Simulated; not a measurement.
# GaP/AlP: band offsets and transmission through a thin layer, part 3 of 3

Wanted: offsets, T(E) and decay with thickness for GaP/AlP. The lead is GaP zinc blende(001) and the layer set into it AlP zinc blende(001), on a common net of side 3.896 Å (+0.0 % and +0.0 % against typed lattice constants near PBE's). Layer spacings come from each crystal relaxed along the normal on that net, and the joins take bond lengths estimated from both crystals. The first steps treat the bulk crystals alone.

PBE DFT, plane waves, PAW files (the session's first sound run).

So far. Step 10 (Transmission through the layer, stack GaP 14 / AlP 10 …): At the listed wavevectors the lead's channels close after +0.06 eV and open again at +1.74 eV (grid energies). At +1.94 eV, 0.2 eV over the upper of these grid energies, the mean transmission is 1.1, and at -0.14 eV it is 0.25. In the worse lead the potential repeats within 0.6 meV, which the program lets pass.

## Step 12: T(E) of the stack, stack GaP 14 / AlP 14, barrier thickness 19.26 Å

System of this step: GaP (14) / AlP (14). The cell holds 28 atoms: 14 P, 7 Ga and 7 Al. Its edges and angles: a = 3.896 Å, b = 3.896 Å, c = 38.517 Å, α = 90.0°, β = 90.0°, γ = 90.0°. Regions: 0: GaP, 14 atoms (7 P and 7 Ga); 1: AlP, 14 atoms (7 P and 7 Al). The structure's axis is c.

input.yaml reads:

```yaml
crystal:
  lattice:
    - [3.8961583643, 0.0, 0.0]
    - [0.0, 3.8961583643, 0.0]
    - [0.0, 0.0, 38.516514148]
  atoms:
    - { symbol: P, position: [0.5, 0.0, 0.0] }
    - { symbol: Ga, position: [0.5, 0.5, 0.0357022057] }
    - { symbol: P, position: [0.0, 0.5, 0.0714044114] }
    - { symbol: Ga, position: [0.0, 0.0, 0.1071066171] }
    - { symbol: P, position: [0.5, 0.0, 0.1428088228] }
    - { symbol: Ga, position: [0.5, 0.5, 0.1785110285] }
    - { symbol: P, position: [0.0, 0.5, 0.2142132342] }
    - { symbol: Ga, position: [0.0, 0.0, 0.2499154399] }
[... 16 atom lines left out ...]
    - { symbol: P, position: [0.5, 0.0, 0.8573319093] }
    - { symbol: Al, position: [0.5, 0.5, 0.8930583424] }
    - { symbol: P, position: [0.0, 0.5, 0.9287847755] }
    - { symbol: Al, position: [0.0, 0.0, 0.9645112087] }
kpoints:
  mp_grid: { grid: [6, 6, 1] }
scf:
  occupations: { method: fixed }
  max_iter: 120
hamiltonian:
  xc: pbe
output:
  eigenvalues: true
  transmission:
    leads: [[6, 8]]
    kpoints: [[0.0, 0.0]]
    e_range: [-1.5, 3.6]
    de: 0.06
  write_potential: true
  write_density: true
  volumetric_format: npy
```

On the command line:

```bash
dft run input.yaml --threads 8 --pin off --max-ram 20480MiB --backend cpu --events-out ev --progress --plain --runs-dir out
```

It took 24 s on 8 threads of Arm Neoverse V2, shared host; peak memory 2.9 GiB; 2.9 min of CPU time.

At the listed wavevectors the lead's channels close after +0.06 eV and open again at +1.74 eV (grid energies). At +1.94 eV, 0.2 eV over the upper of these grid energies, the mean transmission is 0.70, and at -0.14 eV it is 0.074. In the worse lead the potential repeats within 0.7 meV, which the program lets pass.

## Step 13: T(E) of the stack, stack GaP 14 / AlP 16, barrier thickness 22.01 Å

System of this step: GaP (14) / AlP (16). The cell holds 30 atoms: 15 P, 7 Ga and 8 Al. Cell: a = 3.896 Å, b = 3.896 Å, c = 41.360 Å, α = 87.3°, β = 87.3°, γ = 90.0°. Regions: 0: GaP, 14 atoms (7 P and 7 Ga); 1: AlP, 16 atoms (8 P and 8 Al). The structure's axis is c.

input.yaml reads:

```yaml
crystal:
  lattice:
    - [3.8961583643, 0.0, 0.0]
    - [0.0, 3.8961583643, 0.0]
    - [1.9480791822, 1.9480791822, 41.2686294818]
  atoms:
    - { symbol: P, position: [0.5, 0.0, 0.0] }
    - { symbol: Ga, position: [0.4833393485, 0.4833393485, 0.0333213031] }
    - { symbol: P, position: [-0.0333213031, 0.4666786969, 0.0666426062] }
    - { symbol: Ga, position: [-0.0499819546, -0.0499819546, 0.0999639093] }
    - { symbol: P, position: [0.4333573938, -0.0666426062, 0.1332852124] }
    - { symbol: Ga, position: [0.4166967423, 0.4166967423, 0.1666065155] }
    - { symbol: P, position: [-0.0999639093, 0.4000360907, 0.1999278186] }
    - { symbol: Ga, position: [-0.1166245608, -0.1166245608, 0.2332491216] }
[... 18 atom lines left out ...]
    - { symbol: P, position: [-0.4334230673, 0.0665769327, 0.8668461346] }
    - { symbol: Al, position: [-0.4500950247, -0.4500950247, 0.9001900494] }
    - { symbol: P, position: [0.0332330179, -0.4667669821, 0.9335339643] }
    - { symbol: Al, position: [0.0165610604, 0.0165610604, 0.9668778791] }
kpoints:
  mp_grid: { grid: [6, 6, 1] }
scf:
  occupations: { method: fixed }
  max_iter: 120
hamiltonian:
  xc: pbe
output:
  eigenvalues: true
  dos: { projected: true, e_range: [-5, 7], de: 0.05 }
  transmission:
    leads: [[6, 8]]
    kpoints: [[0.0, 0.0]]
    e_range: [-1.5, 3.6]
    de: 0.06
  write_potential: true
  write_density: true
  volumetric_format: npy
checkpoint:
  write: b16.run
  compress: false
  write_wavefunctions: false
```

Run time: 34 s. Hardware: 8 threads; peak memory 3.4 GiB; 4.4 min of CPU time.

At the listed wavevectors the lead's channels close after +0.06 eV and open again at +1.74 eV (grid energies). At +1.94 eV, 0.2 eV over the upper of these grid energies, the mean transmission is 0.99, and at -0.14 eV it is 0.041. In the worse lead the potential repeats within 0.7 meV, which the program lets pass.

## Step 14: Side by side

Times are for 8 threads of Arm Neoverse V2, shared host. The series side by side:

```
no.  barrier thickness (Å)  potential step in the lower lead (meV)   time  memory (GiB)
  1                   2.74                                     0.4  9.7 s           1.4
  2                    5.5                                     0.6   14 s           1.7
  3                   8.25                                     0.6   14 s           1.8
  4                     11                                     0.7   19 s           2.2
  5                  13.75                                     0.6   19 s           2.3
  6                   16.5                                     0.7   26 s           2.7
  7                  19.26                                     0.7   24 s           2.9
  8                  22.01                                     0.7   34 s           3.4
```

The runs together. Transmission, mean over the listed wavevectors against energy, zero at the highest filled level on the SCF mesh:

```
energy (eV)   2.74    5.5     11  13.75   19.26   22.01
     -1.380   2.82   2.81   2.90   2.95    2.87    2.88
     -1.260   2.81   2.76   2.84   2.97    2.74    2.90
     -1.200   2.81   2.74   2.81   2.95    2.69    2.85
     -1.020   2.80   2.64   2.78   2.79    2.84    2.62
     -0.780   2.78   2.47   2.67   2.69    2.73    2.90
     -0.600   2.74   2.31   2.10   2.37    2.48    2.33
     -0.420   2.69   2.09   1.24   1.03   0.861   0.874
     -0.180   2.49   1.63  0.529  0.295  0.0940  0.0540
      0.000   1.71  0.909  0.224  0.109  0.0263  0.0130
      0.180      0      0      0      0       0       0
      0.420      0      0      0      0       0       0
      0.600      0      0      0      0       0       0
      0.780      0      0      0      0       0       0
      1.020      0      0      0      0       0       0
      1.200      0      0      0      0       0       0
      1.380      0      0      0      0       0       0
      1.620      0      0      0      0       0       0
      1.800   1.38  0.851  0.361  0.244   0.424   0.173
      1.980   2.09   1.84   1.05   1.19   0.964   0.996
      2.220   2.30   2.08   1.63   1.68    1.97    1.81
      2.400   2.36   2.12   1.93   1.89    1.68    1.77
      2.520   2.38   2.11   1.99   1.87    1.72    2.02
      2.580   2.38   2.09   1.99   1.87    1.79    1.93
      2.820   2.23   1.91   1.78   1.82    2.00    1.59
      3.000  0.868  0.779  0.902  0.950   0.999   0.999
      3.180  0.971  0.132  0.707  0.982   1.000   1.000
      3.420  0.997  0.997  0.999  1.000   0.984   0.991
      3.600   2.80   2.57   2.54   2.55    2.39    2.23
```

## Step 15: Band offsets

This step: Band offsets by the line-up of averaged potentials, PBE DFT, plane waves, PAW files.

The middles of both crystals in the thickest stack are taken as bulk-like. The averaged potential there ties each bulk run's band edges to one scale.

align.yaml reads:

```yaml
offset:
  left: { bulk: { run: GaP.run }, window: [6.193, 11.693], period: 2.7502 }
  right: { bulk: { run: AlP.run }, window: [26.825, 32.329], period: 2.7521 }
  interface: { run: b16.run, axis: 3 }
```

On the command line:

```bash
dft align-bands align.yaml -- --threads 8 --pin off
```

Wall time 0.07 s (8 threads).

This step gave:

- valence-band offset: -0.4865 eV
- conduction-band offset: -0.4303 eV
- line-up of the mean potentials: 0.2100 eV
- climb of the potential across the left window: 4.39e-4 eV
- climb of the potential across the right window: -2.66e-5 eV

The valence offset is -0.49 eV. Inside the windows the averaged potential varies by 6.0e-4 eV at most, within the program's limit of 0.03 eV. By hand: the valence edge lies +3.365 eV from the mean potential in the first crystal and +2.669 eV in the second, and the means differ by +0.210 eV across the join, so the offset is (+2.669) − (+3.365) + (+0.210) = -0.486 eV.

## Step 16: The alignment as a diagram

This step: Band alignment, PBE DFT, plane waves, PAW files.

No new run: the edges on one scale.

Band alignment, in eV, zero at the valence edge of the left side:

```
           conduction bottom  valence top
GaP (PBE)               1.57         0.00
AlP (PBE)               1.14        -0.49
```

## Step 17: Relaxing the interfaces

This step: PBE DFT, plane waves, PAW files.

The stack is relaxed at a fixed cell, since the spacings at the joins were only estimated. The total length stays as laid. The atoms in the middle of the lead are held.

Edit input.yaml of step 13 so:

```diff
@@ -44,15 +44,7 @@
 output:
-  eigenvalues: true
-  dos: { projected: true, e_range: [-5, 7], de: 0.05 }
-  transmission:
-    leads: [[6, 8]]
-    kpoints: [[0.0, 0.0]]
-    e_range: [-1.5, 3.6]
-    de: 0.06
-  write_potential: true
-  write_density: true
-  volumetric_format: npy
-checkpoint:
-  write: b16.run
-  compress: false
-  write_wavefunctions: false
+  eigenvalues: false
+  forces: true
+relax:
+  f_tol: 0.03
+  max_steps: 40
+  constraints: [{ sites: [2, 3, 4, 5, 6, 7, 8, 9, 10, 11] }]
```

On the command line:

```bash
dft run input.yaml --threads 8 --pin off --max-ram 20480MiB --backend cpu --events-out ev --progress --plain --runs-dir out
```

The job ended after 28 s (8 threads; peak memory 3.1 GiB).

Step by step:

```
step  energy less that of the first step (eV)  largest force component (eV/Å)
   1                                   0.0000                          0.0437
   2                                  -0.0004                          0.0043
```

This step gave:

```
free energy  : -42132.4018 eV
Fermi energy : 5.827 eV
```

The largest force component on a free atom ends at 0.0043 eV/Å.

## Step 18: T(E) with relaxed joins, stack GaP 14 / AlP 16, barrier thickness 22.01 Å

This step: PBE DFT, plane waves, PAW files; ballistic transmission by layer matching, the first crystal as both leads.

T(E) again on the relaxed positions.

input.yaml reads:

```yaml
crystal:
  lattice:
    - [3.8961583643, 0.0, 0.0]
    - [0.0, 3.8961583643, 0.0]
    - [1.9480791822, 1.9480791822, 41.2686294818]
  atoms:
    - { symbol: P, position: [0.500068191, 6.78918e-05, -0.0001364079] }
    - { symbol: Ga, position: [0.4833396624, 0.4833394022, 0.0333206634] }
    - { symbol: P, position: [-0.0333213031, 0.4666786969, 0.0666426062] }
    - { symbol: Ga, position: [-0.0499819547, -0.0499819547, 0.0999639093] }
    - { symbol: P, position: [0.4333573938, -0.0666426062, 0.1332852124] }
    - { symbol: Ga, position: [0.4166967422, 0.4166967422, 0.1666065155] }
    - { symbol: P, position: [-0.0999639093, 0.4000360907, 0.1999278186] }
    - { symbol: Ga, position: [-0.1166245608, -0.1166245608, 0.2332491216] }
[... 18 atom lines left out ...]
    - { symbol: P, position: [-0.4333443406, 0.0666548806, 0.8666889165] }
    - { symbol: Al, position: [-0.4500136121, -0.4500143191, 0.9000273839] }
    - { symbol: P, position: [0.033321068, -0.4666800679, 0.9333583605] }
    - { symbol: Al, position: [0.0166614451, 0.0166608082, 0.9666770249] }
kpoints:
  mp_grid: { grid: [6, 6, 1] }
scf:
  occupations: { method: fixed }
  max_iter: 120
hamiltonian:
  xc: pbe
output:
  eigenvalues: true
  transmission:
    leads: [[6, 8]]
    kpoints: [[0.0, 0.0]]
    e_range: [-1.5, 3.6]
    de: 0.06
  write_potential: true
  write_density: true
  volumetric_format: npy
checkpoint:
  write: relaxed.run
  compress: false
  write_wavefunctions: false
```

Wall time 32 s (8 threads); peak memory 3.4 GiB.

This step gave:

```
free energy                      : -42132.4019 eV
gap on the k-mesh                : 1.317 eV
potential step in the lower lead : 0.5 meV
```

One spin. Transmission, mean over the listed wavevectors against energy, zero at the highest filled level on the SCF mesh:

```
energy (eV)  transmission, mean over the listed wavevectors
      -1.50                                            2.92
      -1.32                                            2.90
      -1.14                                            2.76
      -0.96                                            2.66
      -0.78                                            2.91
      -0.60                                            2.34
      -0.42                                           0.940
      -0.24                                          0.0899
      -0.12                                          0.0355
       0.00                                          0.0132
       0.06                                         0.00606
       0.24                                               0
       0.42                                               0
       0.60                                               0
       0.78                                               0
       0.96                                               0
       1.14                                               0
       1.32                                               0
       1.50                                               0
       1.68                                               0
       1.86                                           0.464
       2.04                                            1.00
       2.22                                            1.82
       2.34                                            1.66
       2.52                                            2.02
       2.70                                            1.67
       2.88                                            1.60
       3.06                                           1.000
       3.24                                           0.997
       3.42                                           0.989
       3.60                                            2.20
```

At the listed wavevectors the lead's channels close after +0.06 eV and open again at +1.74 eV (grid energies). At +1.94 eV, 0.2 eV over the upper of these grid energies, the mean transmission is 0.99, and at -0.14 eV it is 0.042. In the worse lead the potential repeats within 0.5 meV, which the program lets pass.

## Step 19: Band offsets on the relaxed joins

This step: Band offsets by the line-up of averaged potentials, PBE DFT, plane waves, PAW files.

The spacings at the joins set the interface dipole, so the alignment is repeated on the relaxed stack.

align.yaml reads:

```yaml
offset:
  left: { bulk: { run: GaP.run }, window: [6.193, 11.693], period: 2.7502 }
  right: { bulk: { run: AlP.run }, window: [26.825, 32.329], period: 2.7521 }
  interface: { run: relaxed.run, axis: 3 }
```

On the command line:

```bash
dft align-bands align.yaml -- --threads 8 --pin off
```

It took 0.07 s on 8 threads.

This step gave:

| Item | Value |
| --- | --- |
| valence-band offset | -0.4824 eV |
| conduction-band offset | -0.4262 eV |
| line-up of the mean potentials | 0.2140 eV |
| climb of the potential across the left window | 2.38e-4 eV |
| climb of the potential across the right window | -0.002048 eV |

The valence offset is -0.48 eV. Inside the windows the averaged potential varies by 0.002 eV at most, within the program's limit of 0.03 eV. By hand: the valence edge lies +3.365 eV from the mean potential in the first crystal and +2.669 eV in the second, and the means differ by +0.214 eV across the join, so the offset is (+2.669) − (+3.365) + (+0.214) = -0.482 eV.

## Step 20: The same cell, other settings

This step: PBE DFT, plane waves, PAW files; ballistic transmission by layer matching, the first crystal as both leads; changed: output.transmission.kpoints = [[0, 0]], output.transmission.kmesh = [4, 4].

System of this step: GaP (14) / AlP (2). The cell holds 16 atoms: 8 P, 7 Ga and 1 Al. Cell: a = 3.896 Å, b = 3.896 Å, c = 22.004 Å, α = 90.0°, β = 90.0°, γ = 90.0°. Regions: 0: GaP, 14 atoms (7 P and 7 Ga); 1: AlP, 2 atoms (1 P and 1 Al). The structure's axis is c.

The setting was drawn as a possible misstep, on purpose. Where the input is shown as a difference, that is against the step before, not the twin.

input.yaml reads:

```yaml
crystal:
  lattice:
    - [3.8961583643, 0.0, 0.0]
    - [0.0, 3.8961583643, 0.0]
    - [0.0, 0.0, 22.0038221452]
  atoms:
    - { symbol: P, position: [0.5, 0.0, 0.0] }
    - { symbol: Ga, position: [0.5, 0.5, 0.0624948021] }
    - { symbol: P, position: [0.0, 0.5, 0.1249896043] }
    - { symbol: Ga, position: [0.0, 0.0, 0.1874844064] }
    - { symbol: P, position: [0.5, 0.0, 0.2499792085] }
    - { symbol: Ga, position: [0.5, 0.5, 0.3124740107] }
    - { symbol: P, position: [0.0, 0.5, 0.3749688128] }
    - { symbol: Ga, position: [0.0, 0.0, 0.4374636149] }
    - { symbol: P, position: [0.5, 0.0, 0.4999584171] }
    - { symbol: Ga, position: [0.5, 0.5, 0.5624532192] }
    - { symbol: P, position: [0.0, 0.5, 0.6249480213] }
    - { symbol: Ga, position: [0.0, 0.0, 0.6874428235] }
    - { symbol: P, position: [0.5, 0.0, 0.7499376256] }
    - { symbol: Ga, position: [0.5, 0.5, 0.8124324278] }
    - { symbol: P, position: [0.0, 0.5, 0.8753415573] }
    - { symbol: Al, position: [0.0, 0.0, 0.9378787683] }
kpoints:
  mp_grid: { grid: [6, 6, 1] }
scf:
  occupations: { method: fixed }
  max_iter: 120
hamiltonian:
  xc: pbe
output:
  eigenvalues: true
  transmission:
    leads: [[6, 8]]
    kpoints: [[0, 0]]
    e_range: [-1.5, 3.6]
    de: 0.06
    kmesh: [4, 4]
  write_potential: true
  write_density: true
  volumetric_format: npy
```

On the command line:

```bash
dft run input.yaml --threads 8 --pin off --max-ram 20480MiB --backend cpu --events-out ev --progress --plain --runs-dir out
```

Elapsed: 0.04 s, on 8 threads; peak memory 0.075 GiB.

The program refused the input before any cycle.

The program's message: “Error: inconsistent input (output.transmission.kmesh, output.transmission.kpoints): both name the wavevectors across the current: give one”

The change that led to it: output.transmission.kpoints = [[0, 0]] and output.transmission.kmesh = [4, 4].

## Step 21: Summary of results

| Quantity | Value |
| --- | --- |
| valence-band offset (barrier less lead) | -0.486 eV |
| conduction-band offset (barrier less lead) | -0.430 eV |
| valence-band offset, relaxed joins | -0.482 eV |
| conduction-band offset, relaxed joins | -0.426 eV |

In words: On joins as laid the valence offset is -0.49 eV and the conduction offset -0.43 eV. The gaps are staggered (type II): the layer blocks holes and collects electrons. Relaxing the joins leaves the cell's gap unchanged within 5 meV. The offsets join the lowest edges, whatever their valley, so carriers of one wavevector can meet a higher barrier. On relaxed joins the offsets are -0.48 and -0.43 eV, of the same type. A semilocal functional narrows gaps, and that error enters the offsets. The transmission is the mean over the listed wavevectors alone, without spin-orbit coupling.

[Logs are printed without paths, hosts, clocks, repeated set-up lines and the standing remarks that a program may print on its own settings, such as how far it seeks lower states.]

[Hosts, paths, dates, database ids (printed as entryN), source tags and the programs' standing remarks are cut or masked in the printed files.]
